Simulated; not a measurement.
# Bands, cutoff and cost in G0W0 for AlN (P6_3mc)

Wanted: a G0W0 gap for AlN (P6_3mc) that is converged in bands and cutoff, or an estimate of the limit.

Main program and level: unnamed code; G0W0 on PBE, plane waves, PAW.

The database entry behind the starting cell differs from later determinations by our own check (inner coordinate u about 0.002 short), so it need not match the best structure at ambient conditions.

## Step 1: Starting point

Symmetry: P6_3mc, No. 186, hexagonal system. The conventional cell has a = 3.113 Å, b = 3.113 Å, c = 4.981 Å, α = 90.00°, β = 90.00°, γ = 120.00°. Nearest to Al lie 4 N at 1.89 Å. Nearest to N lie 4 Al at 1.89 Å. Farther neighbours and most contacts between anions are not listed.

The cell and positions come from the Crystallography Open Database and are kept as given unless a step says otherwise. The default PAW set here is soft_1. Its files were made with PBE.

## Step 2: 44 empty bands, screening to 60 eV

Now the one-shot GW correction: screening in the RPA, then the self-energy of the levels asked for.

input.yaml

```yaml
crystal:
  lattice:
    - [3.113, 0.0, 0.0]
    - [-1.5565, 2.695937082, 0.0]
    - [0.0, 0.0, 4.981]
  atoms:
    - { symbol: Al, position: [0.3333333333, 0.6666666667, 0.0] }
    - { symbol: Al, position: [0.6666666667, 0.3333333333, 0.5] }
    - { symbol: "N", position: [0.3333333333, 0.6666666667, 0.38] }
    - { symbol: "N", position: [0.6666666667, 0.3333333333, 0.88] }
kpoints:
  mp_grid: { grid: [6, 6, 4] }
hamiltonian:
  xc: pbe
  pseudopotentials: { kind: paw, paw: { folder: "./paw" } }
scf:
  occupations: { method: fixed }
gw:
  n_empty_bands: 44
  ecut_chi: 60
  qp_bands: [v2, c2]
  qp_kpoints: band_edges
  screening: { model: contour_deformation }
```

Command:

```bash
dft run input.yaml --threads 3 --pin off --max-ram 92160MiB --backend cuda --events-out ev --progress --plain --runs-dir out --devices 1 --max-vram 13GiB
```

Numbers of over 12 decimals in the logs are rounded to 6 here.

Log:

```text
GPUs: using 1 of 1 available (devices: 1).
Engine: dft, x86_64-unknown-linux-gnu
Pseudopotentials: kind: paw
Pseudopotential: Al, paw, valence charge 3, recommended cutoff 420 eV (normal), <dir>
Pseudopotential: N, paw, valence charge 5, recommended cutoff 420 eV (normal), <dir>
Functional definition: PBE
  parameter kappa = 0.804
  parameter beta = 0.066725
  exchange = pbe_x(kappa = kappa, mu = beta*pi^2/3)
  correlation = pbe_c(beta = beta)
device memory: the entry about to start is reckoned to put 0.5 GiB on a device that reports 61.9 GiB free (of which the cap on the GPU budget leaves the run 13.0 GiB)
GPU FFT provider: cuFFT
GPU libraries: cuBLAS 13.8.2, cuFFT 12.4.0, cuSOLVER 12.3.4
Crystal: 4 atoms, lattice volume = 41.803 Å³
Basis set: ecut = 420 eV, 809 PW (Γ)
Bands: 12, of which v1, the nominal top of the filled ones, is band 8 counted from 1 (7 counted from 0)
Symmetry: 12 space group operations
Space group: P63mc (ITA 186), of the structure as read, at distance tolerance 3.5e-5 Å
k-points: 21 of 144 (time reversal used)
Non-local potential: Al, projectors of the file, l = 0: 2, l = 1: 2, l = 2: 1
Non-local potential: N, projectors of the file, l = 0: 2, l = 1: 2, l = 2: 1
PAW form: soft (Blöchl's): semilocal exchange-correlation on the pseudo side does not see the compensation charge
PAW one-centre angular grid: Al, 110 points (default); XC on 64 Gauss nodes
PAW one-centre angular grid: N, 110 points (default); XC on 64 Gauss nodes
Initial density: superposition of atomic densities (chi_scale 0.1, normalization cell, long waves kept (reshape's long-wave potential 0.00 eV rms))
Initial wavefunctions: pseudopotential atomic-orbital guess
GPU buffer pool allocated for 20736 grid points (all kernels)
GPU transforms: local potential and band sums: pruned to the plane-wave sphere, on 24×24×36
Functional: x = pbe(κ = 0.804, μ = 0.219515), c = pbe(β = 0.066725)
SCF iter   1: F=—  HF=-1851.407366 eV  |F-HF|=—  |Δ(HF+E_count)|=         —  Δρ=1.39e-1  dr2=9.84e0  ethr=3.10e-3  ⟨swp⟩=4.8  Hψ=1366  notcnv=0  defer=10
preconditioner: auto → none  [insulator: Δε(μ)=5.473 eV  Ē_g=14.253 eV  n_scr=2 (ndim 8)  ℏωp=23.0 eV  f_vac=0.000  ε∞_Penn≈3.6]
SCF iter   2: F=—  HF=-1848.928367 eV  |F-HF|=—  |Δ(HF+E_count)|=    2.48e0  Δρ=7.66e-2  dr2=1.45e0  ethr=3.10e-3  ⟨swp⟩=3.0  Hψ=755  notcnv=0  defer=37
SCF iter   3: F=—  HF=-1848.520590 eV  |F-HF|=—  |Δ(HF+E_count)|=   4.08e-1  Δρ=2.33e-2  dr2=1.15e-1  ethr=3.10e-3  ⟨swp⟩=2.3  Hψ=614  notcnv=0  defer=38
SCF iter   4: F=—  HF=-1848.508347 eV  |F-HF|=—  |Δ(HF+E_count)|=   1.22e-2  Δρ=1.38e-3  dr2=3.99e-4  ethr=7.19e-4  ⟨swp⟩=2.0  Hψ=294  notcnv=0  defer=42
SCF iter   5: F=—  HF=-1848.508201 eV  |F-HF|=—  |Δ(HF+E_count)|=   1.47e-4  Δρ=3.70e-4  dr2=1.43e-5  ethr=2.49e-6  ⟨swp⟩=2.1  Hψ=402  notcnv=0  defer=42
SCF iter   6: F=—  HF=-1848.508205 eV  |F-HF|=—  |Δ(HF+E_count)|=   4.74e-6  Δρ=2.94e-5  dr2=2.35e-7  ethr=8.92e-8  ⟨swp⟩=2.0  Hψ=420  notcnv=0  defer=1
SCF iter   7: F=-1848.508205 eV  HF=-1848.508205 eV  |F-HF|=1.96e-9  |Δ(HF+E_count)|=   7.05e-8  Δρ=2.65e-6  dr2=1.58e-9  ethr=6.25e-10  ⟨swp⟩=4.1  Hψ=1133  notcnv=0
SCF 1 converged in 7 iterations: F = -1848.508205 eV  dr2 = 1.58e-9
  greatest PAW one-centre occupation: 0.789 electrons in one spin orbital (limit 2), on the N atom at site 3 (counted from 0), in its partial waves of l = 0
device memory: the entry about to start is reckoned to put 0.5 GiB on a device that reports 61.3 GiB free (of which the cap on the GPU budget leaves the run 13.0 GiB)
NSCF: frozen V_eff on 21 k-points, pencils in batches of 32, up to order 48
the band table was solved once the SCF had ended and its energy, with any forces and stress, was formed, with the checks that follow a solve (1550 applications of the Hamiltonian). They found nothing against the state; the energy, forces and stress were not computed again (output.eigenvalues in the input reference)
device memory: the entry about to start is reckoned to put 1.0 GiB on a device that reports 62.6 GiB free (of which the cap on the GPU budget leaves the run 13.0 GiB)
NSCF: frozen V_eff on 21 k-points, pencils in batches of 32, up to order 228
G₀W₀ screening: q 1/21
[... further progress lines ...]
SCF converged after 7 iterations
Free energy (F): -1848.508205 eV
Harris-Foulkes:  -1848.508205 eV  (|F-HF|=1.96e-9)
Internal energy: -1848.508205 eV  (E = F + TS)
E sigma→0 (E₀):  -1848.508205 eV
Fermi energy:    7.112566 eV
--- Per-component energies (eV) ---
  E_band       = 30.290657
  E_kinetic    = 313.411637
  E_local      = -420.951055  (includes V_loc(G=0)·N_el)
  E_nonlocal   = 89.108486
  E_hartree    = 155.484674
  E_xc         = -198.151116
  E_vxc        = -214.040176  (∫ρ·V_xc dr)
  E_paw        = -1195.749342  (= ΣΔE_a)
  E_vpaw       = -48.209650  (= ΣTr[D̂ρ^β])
  E_aug_tail   = 0.001782  (compensation charges beyond the density's cutoff)
  E_ewald      = -591.663270
  E_smearing   = -0.000000  (= −TS)
  E_closure    = 0.000000  (closes the sum)
  Σ components = -1848.508205   (vs F -1848.508205, Δ=0.00e0)
--- Band table (eV; the first three rows and the last of 21) ---
  k-point 0: bands = [... 4 lower, 6.2847, 6.9331, 6.9331, 7.1126, 11.3260, 13.7812, 17.7273, 18.2821]
  k-point 1: bands = [... 4 lower, 6.3749, 6.3749, 6.8333, 6.8333, 12.2816, 13.8987, 17.3977, 18.2493]
  k-point 2: bands = [... 4 lower, 6.5992, 6.5992, 6.5992, 6.5992, 13.5800, 13.5800, 17.4644, 17.4644]
  k-point 20: bands = [... 4 lower, 3.2960, 3.2960, 6.3358, 6.3358, 14.5445, 14.5445, 14.9799, 14.9799]
--- G₀W₀: contour deformation, 5 samples at zero and on the imaginary axis and 2 off it, 144 q-points, 44 empty bands' worth ---
  eigenvalues of the whole cell's RPA ε∞ on this k-mesh (on a slab, of 1 + 4πα/V) = 4.3208, 4.3208, 4.4755; static W/v taken at q = 0 is 0.229097
  gw.qp_kpoints: band_edges: 15 of 21 stored k-points solved, in 1 pass; an edge of the gap read off the rows below is read off those points alone
    valence top: of the k-points left out ik 13 came nearest to being solved in a further pass, in band 8 (counted from 1, as in the quasiparticle table): it holds the edge there only if its correction is more favourable than any solved in that band by at least 0.533 eV; those differ by 0.413 eV
    conduction bottom: of the k-points left out ik 16 came nearest to being solved in a further pass, in band 9 (counted from 1, as in the quasiparticle table): it holds the edge there only if its correction is more favourable than any solved in that band by at least 1.322 eV; those differ by 0.549 eV
    ik  band        ε_KS         Σx   Σc(E_QP)       V_xc       Z   E_QP_lin       E_QP  E_QP is
     0     7      6.9331   -21.7172     3.7050   -17.6723  0.7895     6.5922     6.5932  root
     0     8      7.1126   -21.7778     3.6650   -17.8132  0.7896     6.8121     6.8129  root
     0     9     11.3260    -9.8000    -3.6880   -14.4586  0.8236    12.3031    12.2966  root
     0    10     13.7812    -7.9362    -4.1615   -13.2051  0.8267    14.8985    14.8886  root
     1     7      6.8333   -21.7205     3.7306   -17.6285  0.7889     6.4707     6.4719  root
     1     8      6.8333   -21.7205     3.7306   -17.6285  0.7889     6.4707     6.4719  root
     1     9     12.2816   -10.1396    -3.6881   -14.9413  0.8173    13.4045    13.3952  root
     1    10     13.8987    -8.2310    -4.1757   -13.5497  0.8230    15.0526    15.0417  root
     2     7      6.5992   -21.7176     3.7826   -17.5255  0.7876     6.1882     6.1898  root
     2     8      6.5992   -21.7176     3.7826   -17.5255  0.7876     6.1882     6.1898  root
     2     9     13.5800    -9.3681    -4.0465   -14.6350  0.8141    14.8134    14.8004  root
     2    10     13.5800    -9.3681    -4.0465   -14.6350  0.8141    14.8134    14.8004  root
     3     7      6.8546   -21.7931     3.7303   -17.7069  0.7889     6.4976     6.4987  root
     3     8      6.9424   -21.7515     3.6994   -17.7166  0.7887     6.6059     6.6069  root
     3     9     12.6096   -10.1142    -3.7323   -15.0060  0.8153    13.7797    13.7692  root
     3    10     14.8408    -7.8874    -4.2785   -13.3810  0.8202    16.0693    16.0559  root
     4     7      6.5865   -21.5298     3.7416   -17.3739  0.7875     6.1707     6.1723  root
     4     8      6.6967   -21.7215     3.7540   -17.5773  0.7882     6.3051     6.3065  root
     4     9     13.0445    -9.6099    -3.8454   -14.6306  0.8141    14.2312    14.2198  root
     4    10     14.8689    -8.2348    -4.3103   -13.7986  0.8132    16.1378    16.1224  root
     6     7      6.2504   -21.2754     3.7485   -17.0524  0.7859     5.7736     5.7758  root
     6     8      6.5971   -21.7673     3.7771   -17.5800  0.7876     6.1853     6.1869  root
     6     9     13.3685    -7.1733    -4.0258   -12.2017  0.8226    14.3796    14.3712  root
     6    10     13.8267    -6.1736    -4.1205   -11.2567  0.8212    14.7974    14.7892  root
[...]
18     7      4.7478   -20.7530     4.0168   -16.0235  0.7755     4.0289     4.0352  root
    18     8      4.7478   -20.7530     4.0168   -16.0235  0.7755     4.0289     4.0352  root
    18     9     12.1787    -4.8696    -3.9415    -9.4826  0.8338    12.8535    12.8502  root
    18    10     15.4790    -7.6643    -4.4087   -13.4152  0.7976    16.8429    16.8211  root
    20     7      6.3358   -21.7364     3.8095   -17.4712  0.7858     5.8781     5.8801  root
    20     8      6.3358   -21.7364     3.8095   -17.4712  0.7858     5.8781     5.8801  root
    20     9     14.5445    -6.8458    -4.2331   -12.2056  0.8084    15.6845    15.6712  root
    20    10     14.5445    -6.8458    -4.2331   -12.2056  0.8084    15.6845    15.6712  root
```

It took 17 s on 1 × NVIDIA H100 80GB HBM3 (shared by 6 runs) with 3 threads of AMD EPYC 7R13 (Zen 3), shared host; peak memory 0.99 GiB.

Numbers from this step:

```
bands summed                                 : 52
RPA ε∞ on this mesh (eigenvalues)            : 4.321, 4.321, 4.475
plane waves in the screening matrix          : 37
q-points in the mesh                         : 144
G0W0 gap on the mesh                         : 5.484 eV
k of the valence top                         : 0, 0, 0
k of the conduction bottom                   : 0, 0, 0
starting gap on the mesh                     : 4.213 eV
Z at the valence top                         : 0.7896
Z at the conduction bottom                   : 0.8236
least direct G0W0 gap on the computed points : 5.484 eV
```

The gap on the mesh goes from 4.21 eV to 5.48 eV, a correction of +1.27 eV. Between the two edge states, bare exchange in place of the xc potential would open the gap by 8.62 eV, and correlation takes back 7.35 eV.

## Step 3: 124 empty bands, screening to 120 eV

Bands and screening cutoff are moved together, since each hides the error of the other.

input.yaml, as its differences from that of step 2:

```diff
@@ -18,4 +18,4 @@
 gw:
-  n_empty_bands: 44
-  ecut_chi: 60
+  n_empty_bands: 124
+  ecut_chi: 120
   qp_bands: [v2, c2]
```

Log:

```text
GPUs: using 1 of 1 available (devices: 1).
[...]
GPU FFT provider: cuFFT
GPU libraries: cuBLAS 13.8.2, cuFFT 12.4.0, cuSOLVER 12.3.4
Crystal: 4 atoms, lattice volume = 41.803 Å³
Basis set: ecut = 420 eV, 809 PW (Γ)
Bands: 12, of which v1, the nominal top of the filled ones, is band 8 counted from 1 (7 counted from 0)
Symmetry: 12 space group operations
[...]
k-points: 21 of 144 (time reversal used)
[...]
GPU buffer pool allocated for 20736 grid points (all kernels)
[...]
SCF iter   1: F=—  HF=-1851.407366 eV  |F-HF|=—  |Δ(HF+E_count)|=         —  Δρ=1.39e-1  dr2=9.84e0  ethr=3.10e-3  ⟨swp⟩=4.8  Hψ=1366  notcnv=0  defer=10
[...]
SCF iter   7: F=-1848.508205 eV  HF=-1848.508205 eV  |F-HF|=1.96e-9  |Δ(HF+E_count)|=   7.05e-8  Δρ=2.65e-6  dr2=1.58e-9  ethr=6.25e-10  ⟨swp⟩=4.1  Hψ=1133  notcnv=0
SCF 1 converged in 7 iterations: F = -1848.508205 eV  dr2 = 1.58e-9
[...]
NSCF: frozen V_eff on 21 k-points, pencils in batches of 32, up to order 48
[...]
NSCF: frozen V_eff on 21 k-points
G₀W₀ screening: q 1/21
[... further progress lines ...]
SCF converged after 7 iterations
Free energy (F): -1848.508205 eV
[...]
Internal energy: -1848.508205 eV  (E = F + TS)
E sigma→0 (E₀):  -1848.508205 eV
Fermi energy:    7.112566 eV
[...]
--- Band table (eV; the first three rows and the last of 21) ---
  k-point 0: bands = [... 4 lower, 6.2847, 6.9331, 6.9331, 7.1126, 11.3260, 13.7812, 17.7273, 18.2821]
  k-point 1: bands = [... 4 lower, 6.3749, 6.3749, 6.8333, 6.8333, 12.2816, 13.8987, 17.3977, 18.2493]
  k-point 2: bands = [... 4 lower, 6.5992, 6.5992, 6.5992, 6.5992, 13.5800, 13.5800, 17.4644, 17.4644]
  k-point 20: bands = [... 4 lower, 3.2960, 3.2960, 6.3358, 6.3358, 14.5445, 14.5445, 14.9799, 14.9799]
[...]
bands read: the sum over 132 bands ends inside a degenerate multiplet in 1 slot, whose members it reads at an even weight; the widest, k=19: bands 132 to 133 (counted from 1) at 1/2 each
[...]
0     7      6.9331   -21.7172     3.2210   -17.6723  0.7830     6.1030     6.1092  root
     0     8      7.1126   -21.7778     3.1720   -17.8132  0.7831     6.3143     6.3199  root
     0     9     11.3260    -9.8000    -3.8585   -14.4586  0.8175    12.1302    12.1260  root
     0    10     13.7812    -7.9362    -4.3896   -13.2051  0.8235    14.6665    14.6605  root
     1     7      6.8333   -21.7205     3.2530   -17.6285  0.7825     5.9878     5.9943  root
     1     8      6.8333   -21.7205     3.2530   -17.6285  0.7825     5.9878     5.9943  root
     1     9     12.2816   -10.1396    -3.9321   -14.9413  0.8112    13.1565    13.1511  root
     1    10     13.8987    -8.2310    -4.4157   -13.5497  0.8194    14.8082    14.8017  root
[...]
20     7      6.3358   -21.7364     3.3650   -17.4712  0.7799     5.4275     5.4356  root
    20     8      6.3358   -21.7364     3.3650   -17.4712  0.7799     5.4275     5.4356  root
    20     9     14.5445    -6.8458    -4.5521   -12.2056  0.8056    15.3587    15.3523  root
    20    10     14.5445    -6.8458    -4.5521   -12.2056  0.8056    15.3587    15.3523  root
```

Run time: 20 s. Hardware: 1 × NVIDIA H100 80GB HBM3 (shared by 6 runs) with 3 threads; peak memory 1.1 GiB.

Numbers from this step:

| Quantity | Value |
| --- | --- |
| bands summed | 132 |
| RPA ε∞ on this mesh (eigenvalues) | 4.225, 4.225, 4.374 |
| plane waves in the screening matrix | 135 |
| q-points in the mesh | 144 |
| G0W0 gap on the mesh | 5.806 eV |
| k of the valence top | 0, 0, 0 |
| k of the conduction bottom | 0, 0, 0 |
| starting gap on the mesh | 4.213 eV |
| Z at the valence top | 0.7831 |
| Z at the conduction bottom | 0.8175 |
| least direct G0W0 gap on the computed points | 5.806 eV |

Against the run with 6×6×4 mesh, 44 empty bands, screening to 60 eV, the gap moves by +0.32 eV.

## Step 4: 268 empty bands, screening to 200 eV

input.yaml, as its differences from that of step 3:

```diff
@@ -18,4 +18,4 @@
 gw:
-  n_empty_bands: 124
-  ecut_chi: 120
+  n_empty_bands: 268
+  ecut_chi: 200.0
   qp_bands: [v2, c2]
```

Log:

```text
GPUs: using 1 of 1 available (devices: 1).
[...]
GPU FFT provider: cuFFT
GPU libraries: cuBLAS 13.8.2, cuFFT 12.4.0, cuSOLVER 12.3.4
Crystal: 4 atoms, lattice volume = 41.803 Å³
Basis set: ecut = 420 eV, 809 PW (Γ)
Bands: 12, of which v1, the nominal top of the filled ones, is band 8 counted from 1 (7 counted from 0)
Symmetry: 12 space group operations
[...]
k-points: 21 of 144 (time reversal used)
[...]
1    10     13.8987    -8.2310    -4.5469   -13.5497  0.8182    14.6752    14.6705  root
[...]
20     7      6.3358   -21.7364     3.1127   -17.4712  0.7773     5.1698     5.1833  root
    20     8      6.3358   -21.7364     3.1127   -17.4712  0.7773     5.1698     5.1833  root
    20     9     14.5445    -6.8458    -4.6958   -12.2056  0.8046    15.2128    15.2085  root
    20    10     14.5445    -6.8458    -4.6958   -12.2056  0.8046    15.2128    15.2085  root
[key lines of the parts left out:]
SCF converged after 7 iterations
Free energy (F): -1848.508205 eV
Fermi energy:    7.112566 eV
```

It took 18 s on 1 × NVIDIA H100 80GB HBM3 (shared by 6 runs) with 3 threads; peak memory 1.4 GiB.

This step gave:

| Property | Result |
| --- | --- |
| bands summed | 276 |
| RPA ε∞ on this mesh (eigenvalues) | 4.212, 4.212, 4.363 |
| plane waves in the screening matrix | 287 |
| G0W0 gap on the mesh | 5.915 eV |
| k of the valence top | 0, 0, 0 |
| k of the conduction bottom | 0, 0, 0 |
| starting gap on the mesh | 4.213 eV |
| least direct G0W0 gap on the computed points | 5.915 eV |

Against the run with 6×6×4 mesh, 124 empty bands, screening to 120 eV, the gap moves by +0.11 eV.

## Step 5: Changing the k mesh: 6×6×2 mesh, 124 empty bands, screening to 120 eV

Only the mesh changes. It samples the long-range screening, which converges on its own terms. Bands and cutoff differ from the step before, so it is read against an earlier run that matches them.

input.yaml, as its differences from that of step 4:

```diff
@@ -11,3 +11,3 @@
 kpoints:
-  mp_grid: { grid: [6, 6, 4] }
+  mp_grid: { grid: [6, 6, 2] }
 hamiltonian:
@@ -18,4 +18,4 @@
 gw:
-  n_empty_bands: 268
-  ecut_chi: 200.0
+  n_empty_bands: 124
+  ecut_chi: 120
   qp_bands: [v2, c2]
```

Log:

```text
GPUs: using 1 of 1 available (devices: 1).
[...]
GPU FFT provider: cuFFT
GPU libraries: cuBLAS 13.8.2, cuFFT 12.4.0, cuSOLVER 12.3.4
Crystal: 4 atoms, lattice volume = 41.803 Å³
Basis set: ecut = 420 eV, 809 PW (Γ)
Bands: 12, of which v1, the nominal top of the filled ones, is band 8 counted from 1 (7 counted from 0)
Symmetry: 12 space group operations
[...]
k-points: 14 of 72
[...]
1    10     13.5799    -9.3836    -4.3091   -14.6350  0.8089    14.5295    14.5221  root
[...]
13     7      6.3356   -21.7932     3.4158   -17.4711  0.7787     5.4210     5.4294  root
    13     8      6.3356   -21.7932     3.4158   -17.4711  0.7787     5.4210     5.4294  root
    13     9     14.5445    -6.8382    -4.5613   -12.2058  0.8053    15.3572    15.3507  root
    13    10     14.5445    -6.8382    -4.5613   -12.2058  0.8053    15.3572    15.3507  root
[key lines of the parts left out:]
SCF converged after 7 iterations
Free energy (F): -1848.508049 eV
Fermi energy:    7.112221 eV
```

The job ended after 23 s (1 × NVIDIA H100 80GB HBM3 (shared by 6 runs) with 3 threads; peak memory 1 GiB; 6.3 s of CPU time).

This step gave:

```
bands summed                                 : 132
RPA ε∞ on this mesh (eigenvalues)            : 4.237, 4.237, 4.394
plane waves in the screening matrix          : 135
G0W0 gap on the mesh                         : 5.822 eV
k of the valence top                         : 0, 0, 0
k of the conduction bottom                   : 0, 0, 0
starting gap on the mesh                     : 4.214 eV
least direct G0W0 gap on the computed points : 5.822 eV
```

Against the run with 6×6×4 mesh, 124 empty bands, screening to 120 eV, the gap moves by +0.016 eV.

(Part 1 of 2 ends here.)

[Paths, hosts, dates, memory and timing lines, banners, echoed tables and standing remarks are left out of the program output.]

[Logs are printed without paths, hosts, clocks, repeated set-up lines and the standing remarks that a program may print on its own settings, such as how far it seeks lower states.]

[Runs of the session that timed out or met a known fault of the program may be left out.]

[Cells called generated may have been cut or substituted from an entry of the Crystallography Open Database or the Materials Project.]

[Hosts, paths, dates, database ids (printed as entryN), source tags and the programs' standing remarks are cut or masked in the printed files.]
